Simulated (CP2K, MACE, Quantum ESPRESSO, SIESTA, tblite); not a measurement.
# Binding in Al(111) on Si(111), film 2.3 A thick (50 atoms), from plane waves to learned potentials

How much energy holds the two parts of Al(111) on Si(111), film 2.3 A thick (50 atoms) together at one geometry, and how far do cheaper bases, tight binding and learned potentials lie from plane waves?

The results are calculated values.

## (1) Set-up

The cell holds 50 atoms (32 Si, 14 Al and 4 H), with edges of 7.73, 7.73 and 28.99 Å. Recipe: Al(111) slab, 2 repeats (2.3 Å between outer planes), strained in the plane by up to 2.3 % to a cell of 52 Å^2 of Si(111) (4 repeats); H on the bottom face; 14 Å of vacuum, lowest layers held; starting gap 2.4 Å. Of 4 lateral registries the lowest after a short relaxation was kept. Relaxed with the MACE-MP-0b2 potential. Lattice constants are starting values near those of PBE. Regions: Si, 36 atoms; Al, 14 atoms.

## (2) The reference input

Quantum ESPRESSO 7.5: Kohn-Sham DFT, PBE+D3(BJ), SSSP efficiency 1.3.0 pseudopotentials, plane waves. Its input, pw.in, for the unchanged cell:

```
&control
  calculation = 'scf'
  pseudo_dir = './pseudo'
  outdir = './tmp'
  disk_io = 'none'
  tprnfor = .true.
/
&system
  ibrav = 0
  nat = 50
  ntyp = 3
  ecutwfc = 60
  ecutrho = 480
  nosym = .true.
  occupations = 'smearing'
  smearing = 'fd'
  degauss = 0.003675
  vdw_corr = 'dft-d3'
  dftd3_version = 4
  dftd3_threebody = .false.
/
&electrons
  conv_thr = 2.5e-07
  electron_maxstep = 100
  mixing_beta = 0.2
  mixing_mode = 'local-TF'
  diagonalization = 'david'
/
ATOMIC_SPECIES
Si 28.085 Si.upf
Al 26.982 Al.upf
H 1.008 H.upf
CELL_PARAMETERS angstrom
7.73433 0.00000 0.00000
-3.86717 6.69813 0.00000
0.00000 0.00000 28.99446
ATOMIC_POSITIONS crystal
Si 0.66550 0.83317 0.26547
Si 0.33490 0.66131 0.29359
Si 0.33265 0.66335 0.37570
Si 0.99919 0.49705 0.40288
[... 44 atom lines left out ...]
H 0.17660 0.83623 0.21714
H 0.16660 0.33541 0.21638
K_POINTS gamma
```

```console
$ OMP_NUM_THREADS=1 mpirun -np 4 pw.x -in pw.in > output.txt
```

Run time: 4 min. Hardware: 4 MPI ranks of Arm Neoverse V2, shared host; peak memory 5 GiB.

It converged with an r.m.s. force component of 0.34 eV/Å.

## (3) Levels of theory

Every level solves the same cells as single points, and levels with atom-centred bases add cells with ghost atoms. CPU time is summed over a level's finished runs, on a host shared with the other runs, so it is rough; the force column is the median over cells of the r.m.s. difference of force components from the reference.

| level | basis or training data | k-points | runs finished | CPU time | peak memory (GiB) | force difference (meV/Å) |
| --- | --- | --- | --- | --- | --- | --- |
| QE, PBE+D3(BJ) | plane waves, SSSP efficiency, 60/480 Ry | Γ | 7 of 7 | 1.7 h | 5.1 | reference |
| CP2K double zeta, PBE+D3(BJ) | DZVP-UZH, GTH-PBE potentials, 450 Ry | Γ | 9 of 9 | - | - | 22 |
| CP2K triple zeta, PBE+D3(BJ) | TZV2P-UZH, GTH-PBE potentials, 450 Ry | Γ | 9 of 9 | - | - | 19 |
| CP2K double zeta, PBE | DZVP-UZH, GTH-PBE potentials, 450 Ry | Γ | 9 of 9 | - | - | 34 |
| CP2K double zeta, revPBE+D3(BJ) | DZVP-UZH, GTH-PBE potentials, 450 Ry | Γ | 9 of 9 | - | - | 58 |
| QE, PBE | plane waves, SSSP efficiency, 60/480 Ry | Γ | 7 of 7 | 1.8 h | 5.0 | 24 |
| tblite GFN1-xTB | tight binding with its own dispersion term | Γ | 3 of 7 | - | - | 284 |
| MACE MP-0b3 medium | trained on PBE(+U) plane-wave data | - | 7 of 7 | - | - | 263 |
| MACE MPA-0 medium | trained on PBE(+U) plane-wave data | - | 7 of 7 | - | - | 293 |

Runs without a converged result: tblite GFN1-xTB, 4 single points (not converged). A level enters a table below only where it finished every cell that the table needs.

The reference's own r.m.s. force component runs from 337 to 625 meV/Å over these cells.

## (4) Interaction energy

Whole cell less its two parts, each frozen at its place in the whole and solved in the same cell at the same level, so that each level's energy zero cancels. The face is 51.81 Å²; the nearest atoms of the two parts stand 2.53 Å apart. Counterpoise: each part solved again with the other's basis functions left in place, without its atoms.

| level | interaction (eV) | per area (meV/Å²) | with counterpoise (meV/Å²) | pairwise dispersion term (meV/Å²) | the rest (meV/Å²) | net force on the upper part, outwards (eV/Å) |
| --- | --- | --- | --- | --- | --- | --- |
| QE, PBE+D3(BJ) | -8.580 | -165.6 | - | -26.5 | -139.1 | -3.05 |
| CP2K double zeta, PBE+D3(BJ) | -8.806 | -170.0 | -164.7 | -26.3 | -143.7 | -2.99 |
| CP2K triple zeta, PBE+D3(BJ) | -8.784 | -169.6 | -165.8 | -26.3 | -143.3 | -3.09 |
| CP2K double zeta, PBE | -7.444 | -143.7 | -138.4 | - | - | -2.24 |
| CP2K double zeta, revPBE+D3(BJ) | -9.430 | -182.0 | -176.8 | -47.5 | -134.5 | -3.60 |
| QE, PBE | -7.207 | -139.1 | - | - | - | -2.30 |
| MACE MP-0b3 medium | -4.465 | -86.2 | - | - | - | -0.67 |
| MACE MPA-0 medium | -4.144 | -80.0 | - | - | - | -0.63 |

The rest is the uncorrected interaction less the dispersion term. Worked for the reference: -12542.9098 eV for the whole, less -5019.1747 and -7515.1549 eV for the parts, leaves -8.5802 eV; over 51.81 Å² that is -165.6 meV/Å², or -2.65 J/m².

## (5) Moving the upper part

The upper part is moved rigidly along the normal; energies are in meV/Å², less that of the unmoved cell at the same level, with no counterpoise.

| level | -0.3 Å | +0.4 Å | +1.2 Å | +3 Å |
| --- | --- | --- | --- | --- |
| QE, PBE+D3(BJ) | -5.72 | 27.59 | 89.88 | 151.99 |
| CP2K double zeta, PBE+D3(BJ) | -5.53 | 27.33 | 91.59 | 157.18 |
| CP2K triple zeta, PBE+D3(BJ) | -6.22 | 27.78 | 91.59 | 155.93 |
| CP2K double zeta, PBE | -0.95 | 25.86 | 84.65 | 137.07 |
| CP2K double zeta, revPBE+D3(BJ) | -9.37 | 27.83 | 95.37 | 167.67 |
| QE, PBE | -1.12 | 25.92 | 82.92 | 131.90 |
| MACE MP-0b3 medium | 8.45 | 13.74 | 47.02 | 85.58 |
| MACE MPA-0 medium | 10.57 | 17.27 | 63.55 | 79.38 |

## (6) Outcome

With plane waves (PBE+D3(BJ)) the parts bind by 165.6 meV/Å² at this geometry: the dispersion term gives -26.5 and the rest -139.1 meV/Å². The reference's net force on the upper part is 3.0 eV/Å towards the lower one, so its minimum lies at another spacing. CP2K double zeta, PBE+D3(BJ) gives -170.0 meV/Å²; counterpoise takes 5.3 off the binding and leaves -164.7, closer to the reference, which lies between the two.

CP2K triple zeta, PBE+D3(BJ) gives -169.6 meV/Å²; counterpoise takes 3.7 off the binding and leaves -165.8, closer to the reference. CP2K double zeta, PBE+D3(BJ) and CP2K triple zeta, PBE+D3(BJ) share the reference's dispersion term within 1 meV/Å², so agreement with it tests only the rest. QE, PBE gives -139.1 meV/Å², which is the reference less its dispersion term, as it must be. Other functionals: CP2K double zeta, PBE -143.7 (-138.4 with counterpoise) and CP2K double zeta, revPBE+D3(BJ) -182.0 (-176.8 with counterpoise) meV/Å², to be set against -170.0 (-164.7 with counterpoise) for PBE+D3(BJ) in the same program and basis. The learned potentials give -86.2 (MACE MP-0b3 medium) and -80.0 (MACE MPA-0 medium) meV/Å². They carry no dispersion term, so the fair yardstick is the reference without it, -139.1 meV/Å². MACE MP-0b3 medium and MACE MPA-0 medium lie over 10 meV/Å² from it. Among the positions run, the reference is lowest at -0.3 Å, an end of the range; MACE MP-0b3 medium at the unmoved cell and MACE MPA-0 medium at the unmoved cell.

Caveats: The parts are frozen, so their deformation isn't counted. Without counterpoise, atom-centred bases tend to overbind, since each part borrows the other's functions; counterpoise can overcorrect a small basis. The parts also feel their periodic images across the vacuum, and no dipole correction is made. No level relaxed the geometry, so these aren't equilibrium binding energies. The reference samples only Γ, in a cell whose shortest periodic width is 7 Å. The reference isn't exact: its cutoffs and mesh weren't converged further here. The learned potentials mimic data converged in k, so the sampling error of the reference's coarse mesh counts against them here, while programs on the same mesh share it. CP2K warns in some runs that its smearing reaches the highest orbitals computed, so too few empty orbitals were added. Where levels are smeared, the DFT runs use Fermi–Dirac occupations at 580 K (0.05 eV), and energies are free energies.

[Logs are printed without paths, hosts, clocks, repeated set-up lines and the standing remarks that a program may print on its own settings, such as how far it seeks lower states.]

[Hosts, paths, dates, database ids (printed as entryN), source tags and the programs' standing remarks are cut or masked in the printed files.]
